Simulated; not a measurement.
# What other settings do to the phonons of Hf2CO2 monolayer, part 2 of 3

Aim: a phonon run on Hf2CO2 monolayer at the usual settings, then tests of other inputs against it.

DFT LDA, scalar-relativistic, plane waves, PAW; PAW set soft_1.

So far. Step 2 (Zone-centre response): Before it was imposed, the acoustic sum rule was missed by 6.2e-5 eV/Å² and the charge sum rule by 0.0042 e. Small misses are needed for a sound result but don't prove that mesh and cutoff are converged. The lowest optical mode is real, 87.9 cm⁻¹.

### 3. The dispersion

Stability and thermal properties need the whole zone. Linear response on a 3×3×1 q mesh gives force constants as far as a supercell of that size would, and the tensors from the zone-centre run are typed in so that the long-range dipole term is interpolated apart.

Contents of input.yaml:

```yaml
crystal:
  lattice:
    - [3.2193228019, 0.0, 0.0]
    - [-1.609661401, 2.7880153294, 0.0]
    - [0.0, 0.0, 32.6]
  atoms:
    - { symbol: C, position: [0.0, 0.0, 0.3067484663] }
    - { symbol: Hf, position: [0.3333333333, 0.6666666667, 0.3484484459] }
    - { symbol: Hf, position: [0.6666666667, 0.3333333333, 0.2650484866] }
    - { symbol: O, position: [0.6666666667, 0.3333333333, 0.3764995059] }
    - { symbol: O, position: [0.3333333333, 0.6666666667, 0.2369974267] }
  periodic: [true, true, false]
kpoints:
  mp_grid: { grid: [12, 12, 1] }
hamiltonian:
  xc: lda
  pseudopotentials: { kind: paw, paw: { folder: soft_1 }, xc_functional: pbe }
scf:
  occupations: { method: fixed }
output:
  eigenvalues: true
phonons:
  method: dfpt
  qmesh: [3, 3, 1]
  temperatures: { t_max: 1000, t_step: 50 }
  qpath:
    path:
      - [0.0, 0.0, 0.0]
      - [0.5, 0.0, 0.0]
      - [0.33333333, 0.33333333, 0.0]
      - [0.0, 0.0, 0.0]
    npoints: 10
  isolated: true
  non_analytic_term:
    high_frequency_dielectric_tensor: [[3.1563, 0.0, 0.0], [0.0, 3.1563, 0.0], [0.0, 0.0, 1.1681]]
    born_effective_charges:
      - { species: C, tensor: [[-5.2092, 0.0, 0.0], [0.0, -5.2092, 0.0], [0.0, 0.0, -0.3513]] }
      - { species: Hf, tensor: [[6.1889, 0.0, 0.0], [0.0, 6.1889, 0.0], [0.0, 0.0, 0.5873]] }
      - { species: Hf, tensor: [[6.1889, 0.0, 0.0], [0.0, 6.1889, 0.0], [0.0, 0.0, 0.5873]] }
      - { species: O, tensor: [[-3.5843, 0.0, 0.0], [0.0, -3.5843, 0.0], [0.0, 0.0, -0.4116]] }
      - { species: O, tensor: [[-3.5843, 0.0, 0.0], [0.0, -3.5843, 0.0], [0.0, 0.0, -0.4116]] }
    source: "zone-centre run at this cell"
```

The run is started by

```
> dft run input.yaml --threads 8 --pin off --max-ram 16384MiB --backend cpu --events-out ev --progress --plain --runs-dir out
```

Numbers of over 12 decimals in the logs are rounded to 6 here.

What it wrote:

```text
Warning: phonons: the dynamical matrix that this run interpolates holds no multipole term above the dipole-dipole one, and a site of this crystal is no centre of inversion, so its interpolated transverse optical and acoustic branches and sound speeds can stay off near Gamma, and the density of states and the thermodynamics with them. What a run solves at a wave vector of phonons.qpoints, Gamma apart, where the deck admits one, is free of this, and under fd what a larger phonons.supercell samples
[...]
Crystal: 5 atoms, lattice volume = 292.602 Å³
Basis set: ecut = 420 eV, 5809 PW (Γ), exchange–correlation on 48×48×450 points (8 copies of the dense FFT grid, shifted against one another)
Bands: 41, of which v1, the nominal top of the filled ones, is band 34 counted from 1 (33 counted from 0)
Symmetry: 12 space group operations
k-points: 19 of 144 (irreducible under 6 space group operations, time reversal used)
[...]
SCF iter   1: F=—  HF=-32321.048591 eV  |F-HF|=—  |Δ(HF+E_count)|=         —  Δρ=7.64e-2  dr2=2.16e1  ethr=3.10e-3  ⟨swp⟩=6.1  Hψ=3973  notcnv=0  defer=91
[...]
SCF iter  13: F=-32315.021579 eV  HF=-32315.021579 eV  |F-HF|=5.46e-11  |Δ(HF+E_count)|=  2.07e-10  Δρ=5.42e-8  dr2=8.75e-12  ethr=1.00e-12  ⟨swp⟩=30.9  Hψ=10965  notcnv=0
SCF 1 converged in 13 iterations: F = -32315.021579 eV  dr2 = 8.75e-12
[...]
NSCF: frozen V_eff on 19 k-points
[...]
DFPT response loops at q = (0, 0, 0) (fractional): preconditioner auto → none (the input reference at scf.mixing.eps_inf says where Resta's filter doesn't serve); β = 0.50; Broyden in place of MSR1
[...]
SCF converged after 13 iterations
Free energy (F): -32315.021579 eV
[...]
Internal energy: -32315.021579 eV  (E = F + TS)
E sigma→0 (E₀):  -32315.021579 eV
Fermi energy:    -5.549088 eV
[...]
--- Band table (eV; the first three rows and the last of 19) ---
  k-point 0: bands = [... 30 lower, -10.0901, -7.0132, -5.5491, -5.5491, -3.3818, -3.3818, -2.9462, -1.6509 (-1.6509°), ... 3 higher]
  k-point 1: bands = [... 30 lower, -9.9467, -6.8422, -6.1729, -5.8327, -3.4284, -3.0322, -2.8246, -1.5902 (-1.5902°), ... 3 higher]
  k-point 2: bands = [... 30 lower, -9.6675, -7.3267, -6.6065, -6.3170, -3.8212, -2.4263, -2.3977, -1.5257, ... 3 higher]
  k-point 18: bands = [... 30 lower, -9.6359, -8.1340, -8.0768, -8.0768, -3.0444, -2.0224, -2.0224, -1.0448, ... 3 higher]
  ° read free of the cell's end (the report's vacuum.weakly_bound_levels)
--- Phonons (Γ-DFPT): 10 representative perturbations + reference (Σ response iterations 55) ---
  ASR residual: 3.987e-5 → 0.000e0 eV/Å²; symmetrization residual: 4.065e-6 eV/Å²
[...]
ASR residual per site (eV/Å²): 1.00e-5 3.22e-5 2.99e-5 3.97e-5 3.99e-5
[...]
--- Phonons (arbitrary-q DFPT): 3 irreducible q on the 3×3×1 mesh ---
  q = [0.0000, 0.0000, 0.0000] (star 1, of the zone-centre solve; hermiticity 2.75e-7, symmetrization 8.27e-11, taken by the last average 9.48e-8): -0.00 0.00 0.00 87.90 87.90 180.61 301.77 301.77 447.77 447.77 525.76 527.46 533.29 533.29 737.89
  q = [0.0000, 0.3333, 0.0000] (star 6, 15 solved perturbations on 78 of 144 k-point pairs; hermiticity 1.36e-7, symmetrization 1.81e-10, taken by the last average 8.46e-8): 93.94 105.08 119.01 144.94 180.83 218.17 388.05 403.67 433.94 446.15 483.80 521.06 535.11 662.18 700.39
  q = [0.3333, 0.3333, 0.0000] (star 2, 10 solved perturbations in 545 linear systems a pass and spin channel, the states on 78 of 144 k-point pairs; hermiticity 7.05e-8, symmetrization 8.67e-8, taken by the last average 6.59e-8): 113.92 113.92 148.11 199.88 199.88 220.04 441.01 441.01 450.64 468.12 470.87 470.87 611.94 658.37 658.37
  sum rule: each row above includes the acoustic sum rule's correction from the zone centre's row sums; it moved no ω² by more than (0.82 cm⁻¹)²
  mesh force constants: q→R imaginary residual 0.00e0; ASR residual 3.987e-5 → 0.000e0 eV/Å²; symmetrization residual 3.197e-14 eV/Å²
  interpolated dispersion: 31 rows × 15 modes
  density of states and harmonic sums: on the 24×24×1 q-mesh, interpolated from the force constants of a 3×3×1 supercell (with the dipole–dipole term of supplied tensors)
  largest difference from the sums on the solved wave vectors: F 6.81e-2 eV, S 9.51e-5 and C_V 2.60e-5 eV/K
  zero-point energy: 0.338335 eV/cell   skipped modes (ω ≤ 0): 5, of them read as no rigid motion or as one in doubt: 2 (2.083e-2 modes/cell left out, lowest -8.07 cm⁻¹)   left out of the sums: 1.74e-3 of the cell's modes: C_V's classical limit lies that fraction below 3 k_B per atom; for a crystal, a wire or a layer, F and S can be off by more, and a phonons.interpolated_qmesh denser along its periods is the remedy for the sampling
```

The job ended after 6.6 min (8 threads of Arm Neoverse V2, shared host; peak memory 2.6 GiB).

This step gave:

```
sum-rule residual before enforcement                    : 3.99e-5 eV/Å²
lowest frequency on the path                            : -9.176 cm⁻¹
highest frequency on the path or at a solved wavevector : 737.9 cm⁻¹
lowest mode on the q mesh (acoustic modes at Γ apart)   : 87.9 cm⁻¹
```

Frequencies (cm⁻¹) solved at each irreducible wavevector; negative means imaginary. Frequencies by wavevector, by row:

```csv
q in reciprocal lattice units,star,mode 1,mode 2,mode 3,mode 4,mode 13,mode 14,mode 15
0 0 0,1,0,0,0,87.9,533.3,533.3,737.9
0 0.3333 0,6,93.9,105.1,119,144.9,535.1,662.2,700.4
0.3333 0.3333 0,2,113.9,113.9,148.1,199.9,611.9,658.4,658.4
```

Symmetry leaves 3 wavevectors to solve. The lowest mode among them, the acoustic zeros apart, lies at Γ and is real, 87.9 cm⁻¹. Between them the interpolated path dips to 9i cm⁻¹.

### 4. Test: looser force threshold

The change under test: looser force threshold. Small displacements give small forces, which a loose threshold can swamp. Against the base run the input also has finite displacements, to which this key belongs, in place of linear response, in the unit cell, no typed dielectric and Born tensors and a cap on SCF iterations.

input.yaml, the sections that differ from step 3:

```yaml
scf:
  occupations: { method: fixed }
  max_iter: 50
phonons:
  method: fd
  supercell: [1, 1, 1]
  dr2_threshold: 0.0001
  amplitude: 0.002
# crystal, kpoints, hamiltonian, output: as in step 3
```

What it wrote:

```text
Warning: phonons.dr2_threshold = 1e-4 eV is looser than this run's default, which is 1e-7 eV or tighter. The error in the forces grows as the threshold's square root, so leave the key out unless less accurate forces are enough
[...]
Crystal: 5 atoms, lattice volume = 292.602 Å³
Basis set: ecut = 420 eV, 5809 PW (Γ)
Bands: 41, of which v1, the nominal top of the filled ones, is band 34 counted from 1 (33 counted from 0)
Symmetry: 12 space group operations
k-points: 19 of 144
[...]
SCF iter   1: F=—  HF=-32321.048701 eV  |F-HF|=—  |Δ(HF+E_count)|=         —  Δρ=7.64e-2  dr2=2.16e1  ethr=3.10e-3  ⟨swp⟩=6.1  Hψ=3975  notcnv=0  defer=91
[...]
SCF iter   8: F=-32315.021688 eV  HF=-32315.021690 eV  |F-HF|=2.02e-6  |Δ(HF+E_count)|=   2.03e-5  Δρ=5.08e-5  dr2=8.04e-6  ethr=1.47e-7  ⟨swp⟩=28.3  Hψ=11063  notcnv=0
SCF 1 converged in 8 iterations: F = -32315.021688 eV  dr2 = 8.04e-6
[...]
Symmetry: 6 space group operations
k-points: 19 of 144 (time reversal used)
[...]
iter 1 solved again at ethr=3.76e-7 eV; its pass at ethr=3.10e-3 eV (dr2=2.56e-4 eV) is discarded
[...]
SCF iter   3: F=-32315.021642 eV  HF=-32315.021646 eV  |F-HF|=3.71e-6  |Δ(HF+E_count)|=   6.24e-5  Δρ=3.89e-5  dr2=6.20e-6  ethr=1.47e-7  ⟨swp⟩=12.0  Hψ=8295  notcnv=0
SCF 2 converged in 3 iterations: F = -32315.021642 eV  dr2 = 6.20e-6
[...]
SCF iter   2: F=-32315.021632 eV  HF=-32315.021645 eV  |F-HF|=1.27e-5  |Δ(HF+E_count)|=   1.17e-7  Δρ=6.05e-5  dr2=1.57e-5  ethr=4.38e-8  ⟨swp⟩=12.6  Hψ=6641  notcnv=0
SCF 3 converged in 2 iterations: F = -32315.021632 eV  dr2 = 1.57e-5
[...]
Symmetry: 2 space group operations
k-points: 43 of 144 (time reversal used)
[...]
SCF iter   2: F=-32315.021670 eV  HF=-32315.021674 eV  |F-HF|=3.39e-6  |Δ(HF+E_count)|=   1.21e-5  Δρ=4.70e-5  dr2=6.32e-6  ethr=5.99e-8  ⟨swp⟩=10.3  Hψ=16460  notcnv=0
SCF 4 converged in 2 iterations: F = -32315.021670 eV  dr2 = 6.32e-6
[...]
SCF iter   2: F=-32315.021657 eV  HF=-32315.021669 eV  |F-HF|=1.19e-5  |Δ(HF+E_count)|=   8.60e-6  Δρ=5.03e-5  dr2=1.49e-5  ethr=5.57e-8  ⟨swp⟩=12.3  Hψ=15473  notcnv=0
SCF 5 converged in 2 iterations: F = -32315.021657 eV  dr2 = 1.49e-5
[...]
SCF iter   2: F=-32315.021636 eV  HF=-32315.021671 eV  |F-HF|=3.49e-5  |Δ(HF+E_count)|=   1.06e-6  Δρ=7.55e-5  dr2=3.83e-5  ethr=6.99e-8  ⟨swp⟩=10.5  Hψ=16392  notcnv=0
SCF 6 converged in 2 iterations: F = -32315.021636 eV  dr2 = 3.83e-5
[...]
SCF iter   2: F=-32315.021609 eV  HF=-32315.021666 eV  |F-HF|=5.72e-5  |Δ(HF+E_count)|=   1.26e-6  Δρ=7.22e-5  dr2=6.14e-5  ethr=5.81e-8  ⟨swp⟩=12.8  Hψ=16192  notcnv=0
SCF 7 converged in 2 iterations: F = -32315.021609 eV  dr2 = 6.14e-5
[...]
SCF iter   3: F=-32315.021656 eV  HF=-32315.021659 eV  |F-HF|=3.39e-6  |Δ(HF+E_count)|=   1.85e-5  Δρ=3.75e-5  dr2=6.40e-6  ethr=1.38e-7  ⟨swp⟩=11.3  Hψ=17041  notcnv=0
SCF 8 converged in 3 iterations: F = -32315.021656 eV  dr2 = 6.40e-6
SCF converged after 8 iterations
Free energy (F): -32315.021688 eV
[...]
Internal energy: -32315.021688 eV  (E = F + TS)
E sigma→0 (E₀):  -32315.021688 eV
Fermi energy:    -5.551313 eV
[...]
--- Forces (eV/Å), atoms counted from 1 ---
  atom   1  C      0.00000000     0.00000000     0.00000000
  atom   2  Hf    -0.00000000     0.00000000     0.00013210
  atom   3  Hf     0.00000000    -0.00000000    -0.00013210
  atom   4  O      0.00000000     0.00000000     0.00007200
  atom   5  O      0.00000000     0.00000000    -0.00007200
  max |Σ_I F_I| component: 1.85e-17 eV/Å
--- Band table (eV; the first three rows and the last of 19) ---
  k-point 0: bands = [... 30 lower, -10.0923, -7.0154, -5.5513, -5.5513, -3.3828, -3.3828, -2.9475, -1.6517 (-1.6517°), ... 3 higher]
  k-point 1: bands = [... 30 lower, -9.9489, -6.8444, -6.1749, -5.8348, -3.4295, -3.0333, -2.8258, -1.5910 (-1.5910°), ... 3 higher]
  k-point 2: bands = [... 30 lower, -9.6697, -7.3287, -6.6087, -6.3189, -3.8225, -2.4275, -2.3990, -1.5268, ... 3 higher]
  k-point 18: bands = [... 30 lower, -9.6381, -8.1357, -8.0790, -8.0790, -3.0456, -2.0235, -2.0235, -1.0460, ... 3 higher]
  ° read free of the cell's end (the report's vacuum.weakly_bound_levels)
--- Phonons: 7 displaced members + reference (amplitude 0.002 Å, Σ member SCF iterations 16) ---
  symmetry images taken by strict's conditions (phonons.symmetry_images: auto; settled by the asymmetry read); asymmetry of the core-correction force 3.4e-6 eV/Å at the most on a site, 1.1e-5 eV/Å summed over every site of the supercell
  ASR residual: 8.124e0 → 0.000e0 eV/Å²; symmetrization residual: 2.958e0 eV/Å²
  largest component of a force at the reference: 1.3e-4 eV/Å
  ASR residual per site (eV/Å²): 8.12e0 1.99e0 1.99e0 2.19e0 2.19e0
[...]
zero-point energy: 0.319968 eV/cell   skipped modes (ω ≤ 0): 3   left out of the sums: 4.13e-4 of the cell's modes: C_V's classical limit lies that fraction below 3 k_B per atom; for a crystal, a wire or a layer, F and S can be off by more, and a phonons.interpolated_qmesh denser along its periods is the remedy for the sampling
```

It took 19 s on 8 threads; peak memory 1 GiB; 2.4 min of CPU time.

The run finished. A setting was moved off its sound value on purpose, so it serves as a test and not as the result.

The fault put into the input: a force threshold too loose for the displacement.

### 5. Test: a typed displacement of 0.0005 Å

The change under test: a typed displacement of 0.0005 Å. A short step drowns in force noise and a long one picks up anharmonic terms. Against the base run the input also has finite displacements, to which this key belongs, in place of linear response, in the unit cell and no typed dielectric and Born tensors.

input.yaml: that of step 4 with these lines changed.

```diff
@@ -19,3 +19,2 @@
   occupations: { method: fixed }
-  max_iter: 50
 output:
@@ -25,3 +24,2 @@
   supercell: [1, 1, 1]
-  dr2_threshold: 0.0001
-  amplitude: 0.002
+  amplitude: 0.0005
```

What it wrote:

```text
[...]
Crystal: 5 atoms, lattice volume = 292.602 Å³
Basis set: ecut = 420 eV, 5809 PW (Γ)
Bands: 41, of which v1, the nominal top of the filled ones, is band 34 counted from 1 (33 counted from 0)
Symmetry: 12 space group operations
k-points: 19 of 144
[...]
SCF iter   1: F=—  HF=-32321.048701 eV  |F-HF|=—  |Δ(HF+E_count)|=         —  Δρ=7.64e-2  dr2=2.16e1  ethr=3.10e-3  ⟨swp⟩=6.1  Hψ=3975  notcnv=0  defer=91
[...]
SCF iter  14: F=-32315.021691 eV  HF=-32315.021691 eV  |F-HF|=2.18e-11  |Δ(HF+E_count)|=  1.46e-11  Δρ=1.89e-8  dr2=1.30e-12  ethr=1.00e-12  ⟨swp⟩=29.4  Hψ=10401  notcnv=0
SCF 1 converged in 14 iterations: F = -32315.021691 eV  dr2 = 1.30e-12
[...]
Symmetry: 6 space group operations
k-points: 19 of 144 (time reversal used)
[...]
SCF iter  10: F=-32315.021688 eV  HF=-32315.021688 eV  |F-HF|=1.78e-10  |Δ(HF+E_count)|=  1.06e-10  Δρ=5.07e-9  dr2=4.52e-14  ethr=1.00e-12  ⟨swp⟩=9.7  Hψ=5912  notcnv=0
SCF 2 converged in 10 iterations: F = -32315.021688 eV  dr2 = 4.52e-14
[...]
SCF iter   5: F=-32315.021688 eV  HF=-32315.021688 eV  |F-HF|=0.00e0  |Δ(HF+E_count)|=  1.24e-10  Δρ=2.76e-9  dr2=2.09e-14  ethr=1.00e-12  ⟨swp⟩=7.9  Hψ=5618  notcnv=0
SCF 3 converged in 5 iterations: F = -32315.021688 eV  dr2 = 2.09e-14
[...]
Symmetry: 2 space group operations
k-points: 43 of 144 (time reversal used)
[...]
SCF iter   9: F=-32315.021690 eV  HF=-32315.021690 eV  |F-HF|=1.09e-10  |Δ(HF+E_count)|=  8.37e-11  Δρ=4.82e-9  dr2=3.14e-14  ethr=1.00e-12  ⟨swp⟩=9.9  Hψ=13199  notcnv=0
SCF 4 converged in 9 iterations: F = -32315.021690 eV  dr2 = 3.14e-14
[...]
SCF iter   9: F=-32315.021690 eV  HF=-32315.021690 eV  |F-HF|=1.78e-10  |Δ(HF+E_count)|=  9.82e-11  Δρ=1.46e-8  dr2=2.31e-13  ethr=1.00e-12  ⟨swp⟩=8.4  Hψ=15744  notcnv=0
SCF 5 converged in 9 iterations: F = -32315.021690 eV  dr2 = 2.31e-13
[...]
SCF iter   5: F=-32315.021690 eV  HF=-32315.021690 eV  |F-HF|=3.57e-10  |Δ(HF+E_count)|=  2.73e-10  Δρ=4.27e-9  dr2=5.61e-14  ethr=1.00e-12  ⟨swp⟩=8.0  Hψ=12973  notcnv=0
SCF 6 converged in 5 iterations: F = -32315.021690 eV  dr2 = 5.61e-14
[...]
SCF iter  10: F=-32315.021689 eV  HF=-32315.021689 eV  |F-HF|=6.55e-11  |Δ(HF+E_count)|=  5.09e-11  Δρ=6.90e-9  dr2=9.09e-14  ethr=1.00e-12  ⟨swp⟩=9.8  Hψ=13441  notcnv=0
SCF 7 converged in 10 iterations: F = -32315.021689 eV  dr2 = 9.09e-14
[...]
SCF iter   5: F=-32315.021689 eV  HF=-32315.021689 eV  |F-HF|=9.46e-11  |Δ(HF+E_count)|=  8.73e-11  Δρ=4.81e-9  dr2=3.96e-14  ethr=1.00e-12  ⟨swp⟩=9.3  Hψ=12980  notcnv=0
SCF 8 converged in 5 iterations: F = -32315.021689 eV  dr2 = 3.96e-14
SCF converged after 14 iterations
Free energy (F): -32315.021691 eV
[...]
Internal energy: -32315.021691 eV  (E = F + TS)
E sigma→0 (E₀):  -32315.021691 eV
Fermi energy:    -5.549041 eV
[...]
--- Band table (eV; the first three rows and the last of 19) ---
  k-point 0: bands = [... 30 lower, -10.0900, -7.0132, -5.5490, -5.5490, -3.3817, -3.3817, -2.9461, -1.6509 (-1.6509°), ... 3 higher]
  k-point 1: bands = [... 30 lower, -9.9467, -6.8422, -6.1728, -5.8326, -3.4283, -3.0322, -2.8245, -1.5901 (-1.5901°), ... 3 higher]
  k-point 2: bands = [... 30 lower, -9.6675, -7.3267, -6.6064, -6.3169, -3.8212, -2.4263, -2.3977, -1.5254, ... 3 higher]
  k-point 18: bands = [... 30 lower, -9.6358, -8.1340, -8.0768, -8.0768, -3.0443, -2.0224, -2.0224, -1.0447, ... 3 higher]
  ° read free of the cell's end (the report's vacuum.weakly_bound_levels)
[...]
ASR residual: 5.092e-2 → 0.000e0 eV/Å²; symmetrization residual: 1.901e-4 eV/Å²
  largest component of a force at the reference: 1.6e-6 eV/Å
  ASR residual per site (eV/Å²): 5.09e-2 7.43e-3 7.43e-3 2.32e-2 2.32e-2
[...]
```

Elapsed: 32 s, on 8 threads; peak memory 1.1 GiB.

This step gave:

```yaml
sum_rule_residual_before_enforcement: 0.05092 eV/Å²
lowest_optical_zone_centre_mode: 87.8 cm⁻¹
```

Without the LO-TO term. Patterns of degenerate modes are one choice out of their space. Modes at Γ, with each element's share of the kinetic energy:

```csv
mode,frequency (cm⁻¹),symmetry,C %,Hf %,O %
1,0.0,acoustic,3,89,8
2,0.0,acoustic,3,89,8
3,0.0,acoustic,3,89,8
4,87.8,Eg,0,96,4
5,87.8,Eg,0,96,4
6,180.6,A1g,0,91,9
7,301.7,Eu,34,11,55
8,301.7,Eu,34,11,55
9,447.7,Eg,0,4,96
10,447.7,Eg,0,4,96
11,525.7,A2u,0,9,91
12,527.4,A1g,0,9,91
13,533.3,Eu,63,0,37
14,533.3,Eu,63,0,37
15,737.9,A2u,97,2,1
```

With finite displacements and a typed displacement of 0.0005 Å in place of linear response, the modes at Γ move by up to 0.1 cm⁻¹.

(Continued in part 3 of 3.)

[Logs are printed without paths, hosts, clocks, repeated set-up lines and the standing remarks that a program may print on its own settings, such as how far it seeks lower states.]

[Hosts, paths, dates, database ids (printed as entryN), source tags and the programs' standing remarks are cut or masked in the printed files.]
